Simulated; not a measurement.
# Pd/LiH/Pd: point defects in the barrier, part 7 of 7

Wanted: T(E) and conductance of Pd/LiH/Pd with and without defects. Both electrodes are Pd fcc(001) sqrt2 x sqrt2; the barrier is LiH rock salt(001) sqrt2 x sqrt2 (non-polar). In the first transport cell, after relaxation, the nearest pair of electrode and barrier is Pd–Li at 2.82 Å, along the normal, at the lower face and Pd–Li at 2.82 Å, along the normal, at the upper one. The defect repeats every 4.0 Å in its plane, so the defects form a dense ordered sheet. All share a net of side 4.01 Å, which strains the lower electrode by +1.8 % and the barrier by +0.0 %, against typed lattice constants near PBE's. The first steps treat the bulk electrodes alone.

PBE DFT, plane waves, PAW files (the session's first sound run).

So far, transmission at the Fermi level (a spin, zone mean): step 4 (transmission over a wide range of energy, inserted clean, gap between the …) 0.114; step 5 (conductance on a fine mesh, inserted clean, gap between the electrodes 11.59 Å) 0.110; step 7 (the open system: T(E), inserted Li vacancy in the middle, gap between the …) 0.0651; step 8 (conductance, inserted Li vacancy in the middle, gap between the electrodes …) 0.0618; step 10 (the open system: T(E), inserted H vacancy at the lower face, gap between the.

## (13) A check of the settings

This step: PBE DFT, plane waves, PAW files; ballistic transmission by layer matching between semi-infinite leads; changed: output.transmission.leads = null.

System of this step: Pd/LiH/Pd. The cell holds 60 atoms: 44 Pd, 8 H and 8 Li. Its edges and angles: a = 4.010 Å, b = 4.010 Å, c = 64.039 Å, α = 90.0°, β = 90.0°, γ = 90.0°. Regions: left electrode, 22 atoms (22 Pd); barrier, 16 atoms (8 H and 8 Li); right electrode, 22 atoms (22 Pd). Vacuum lies along c.

This run repeats an earlier one, its twin (the spectrum run, 4 atomic planes between the electrodes, clean), with one setting changed (output.transmission.leads; files written aside). It is meant to test whether the program finds a usable lead, or takes the one named. Where the input is shown as a difference, that is against the step before, not the twin.

input.yaml

```yaml
crystal:
  lattice:
    - [4.01, 0.0, 0.0]
    - [0.0, 4.01, 0.0]
    - [0.0, 0.0, 64.0393590777]
  atoms:
    - { symbol: Pd, position: [0.0, 0.0, 0.1093077773] }
    - { symbol: Pd, position: [0.5, 0.5, 0.1093077773] }
    - { symbol: Pd, position: [0.5, 0.0, 0.1393669186] }
    - { symbol: Pd, position: [0.0, 0.5, 0.1393669186] }
    - { symbol: Pd, position: [0.0, 0.0, 0.16942606] }
    - { symbol: Pd, position: [0.5, 0.5, 0.16942606] }
    - { symbol: Pd, position: [0.5, 0.0, 0.1994852013] }
    - { symbol: Pd, position: [0.0, 0.5, 0.1994852013] }
    - { symbol: Pd, position: [0.0, 0.0, 0.2295443426] }
    - { symbol: Pd, position: [0.5, 0.5, 0.2295443426] }
    - { symbol: Pd, position: [0.5, 0.0, 0.259603484] }
    - { symbol: Pd, position: [0.0, 0.5, 0.259603484] }
    - { symbol: Pd, position: [0.0, 0.0, 0.2896626253] }
    - { symbol: Pd, position: [0.5, 0.5, 0.2896626253] }
    - { symbol: Pd, position: [0.5, 0.0, 0.3197217666] }
    - { symbol: Pd, position: [0.0, 0.5, 0.3197217666] }
    - { symbol: Pd, position: [0.0, 0.0, 0.349780908] }
    - { symbol: Pd, position: [0.5, 0.5, 0.349780908] }
    - { symbol: Pd, position: [0.5, 0.0, 0.3798400493] }
    - { symbol: Pd, position: [0.0, 0.5, 0.3798400493] }
    - { symbol: Pd, position: [0.0, 0.0, 0.4094740106] }
    - { symbol: Pd, position: [0.5, 0.5, 0.4094740106] }
    - { symbol: H, position: [0.5, 0.0, 0.4536142324] }
    - { symbol: H, position: [0.0, 0.5, 0.4536142324] }
    - { symbol: Li, position: [0.0, 0.0, 0.4535814506] }
    - { symbol: Li, position: [0.5, 0.5, 0.4535814506] }
    - { symbol: H, position: [0.0, 0.0, 0.4845625704] }
    - { symbol: H, position: [0.5, 0.5, 0.4845625704] }
    - { symbol: Li, position: [0.5, 0.0, 0.4843837535] }
    - { symbol: Li, position: [0.0, 0.5, 0.4843837535] }
    - { symbol: H, position: [0.5, 0.0, 0.5154375839] }
    - { symbol: H, position: [0.0, 0.5, 0.5154375839] }
    - { symbol: Li, position: [0.0, 0.0, 0.5156164065] }
    - { symbol: Li, position: [0.5, 0.5, 0.5156164065] }
    - { symbol: H, position: [0.0, 0.0, 0.5463859415] }
    - { symbol: H, position: [0.5, 0.5, 0.5463859415] }
    - { symbol: Li, position: [0.5, 0.0, 0.5464186324] }
    - { symbol: Li, position: [0.0, 0.5, 0.5464186324] }
    - { symbol: Pd, position: [0.5, 0.0, 0.5905259429] }
    - { symbol: Pd, position: [0.0, 0.5, 0.5905259429] }
    - { symbol: Pd, position: [0.0, 0.0, 0.6201599507] }
    - { symbol: Pd, position: [0.5, 0.5, 0.6201599507] }
    - { symbol: Pd, position: [0.5, 0.0, 0.650219092] }
    - { symbol: Pd, position: [0.0, 0.5, 0.650219092] }
    - { symbol: Pd, position: [0.0, 0.0, 0.6802782334] }
    - { symbol: Pd, position: [0.5, 0.5, 0.6802782334] }
    - { symbol: Pd, position: [0.5, 0.0, 0.7103373747] }
    - { symbol: Pd, position: [0.0, 0.5, 0.7103373747] }
    - { symbol: Pd, position: [0.0, 0.0, 0.740396516] }
    - { symbol: Pd, position: [0.5, 0.5, 0.740396516] }
    - { symbol: Pd, position: [0.5, 0.0, 0.7704556574] }
    - { symbol: Pd, position: [0.0, 0.5, 0.7704556574] }
    - { symbol: Pd, position: [0.0, 0.0, 0.8005147987] }
    - { symbol: Pd, position: [0.5, 0.5, 0.8005147987] }
    - { symbol: Pd, position: [0.5, 0.0, 0.83057394] }
    - { symbol: Pd, position: [0.0, 0.5, 0.83057394] }
    - { symbol: Pd, position: [0.0, 0.0, 0.8606330814] }
    - { symbol: Pd, position: [0.5, 0.5, 0.8606330814] }
    - { symbol: Pd, position: [0.5, 0.0, 0.8906922227] }
    - { symbol: Pd, position: [0.0, 0.5, 0.8906922227] }
kpoints:
  mp_grid: { grid: [8, 8, 1] }
scf:
  occupations: { method: fermi_dirac, width: 0.1 }
  max_iter: 150
hamiltonian:
  xc: pbe
output:
  transmission: { kmesh: [8, 8], e_range: [-2.1, 2.1], de: 0.07 }
  dos: { projected: true, e_range: [-6, 5], de: 0.05 }
  write_potential: true
  write_density: true
  volumetric_format: npy
```

The run is started by

```console
dft run input.yaml --threads 8 --pin off --max-ram 40960MiB --backend cuda --events-out ev --progress --plain --runs-dir out --max-vram 78GiB
```

Numbers of over 12 decimals in the logs are rounded to 6 here.

What it wrote:

```text
[...]
Crystal: 60 atoms, lattice volume = 1029.759 Å³
Basis set: ecut = 420 eV, 20103 PW (Γ)
Bands: 495, of which v1, the nominal top of the filled ones, is band 412 counted from 1 (411 counted from 0)
Symmetry: 32 space group operations
[...]
k-points: 15 of 64
[...]
SCF 1 converged in 12 iterations: F = -308571.529732 eV  dr2 = 2.72e-8
[...]
SCF converged after 12 iterations
[...]
--- Transmission ---
  basis      : 137 plane waves across, 101 finite elements along
  points     : 15, standing for a mesh of 8 x 8
  on the GPU : 15 of these points
[...]
channels       : 3.015625e0 a spin
[...]
slowest decay  : 0.0768 /Å at (0.5000, 0.2500)
[...]
channels       : 3.015625e0 a spin
[...]
slowest decay  : 0.0771 /Å at (0.5000, 0.2500)
  junction   : crystal 0 to crystal 1, 16.36 to 47.15 Å
    transmission   : 1.142038e-1 a spin
[...]
junction   : crystal 0 to crystal 0, 16.36 to 78.47 Å
    transmission   : 6.327047e-10 a spin
[...]
junction   : crystal 1 to crystal 0, 49.08 to 78.47 Å
    transmission   : 2.133303e-10 a spin
[...]
junction   : crystal 1 to crystal 1, 49.08 to 111.19 Å
    transmission   : 6.326616e-10 a spin
[...]
```

Run time: 28 s. Hardware: 1 × NVIDIA GB200 with 8 threads of Arm Neoverse V2, shared host; peak memory 5 GiB.

This number moved little. The transmission at the Fermi level, both spins, is 0.228 against 0.228 in the twin: no change within 1 %.

## (14) Summary of results

```json
{"conductance, clean": "5.5e13 S/m²", "conductance, Li vacancy in the middle": "3.2e13 S/m²", "conductance, H vacancy at the lower face": "9.5e12 S/m²"}
```

**Reading.** With Li vacancy in the middle the conductance is 0.57 times that of the clean junction. With H vacancy at the lower face the conductance is 0.17 times that of the clean junction. For band edges and narrow resonances between the energies solved the program's estimate reaches 22 %, so such features can't be ruled out. The program's largest other error estimate on these conductances is 16 %, from the mesh across the current. No spin-orbit coupling, phonons, disorder or image charges enter; the interfaces are ordered, one cell wide and lattice-matched by strain. Semilocal gaps are too small, which can bring a band edge of the barrier nearer to the Fermi level than it is. One defect in so small a cell is a dense ordered array, not an isolated defect.

[Logs are printed without paths, hosts, clocks, repeated set-up lines and the standing remarks that a program may print on its own settings, such as how far it seeks lower states.]

[Hosts, paths, dates, database ids (printed as entryN), source tags and the programs' standing remarks are cut or masked in the printed files.]
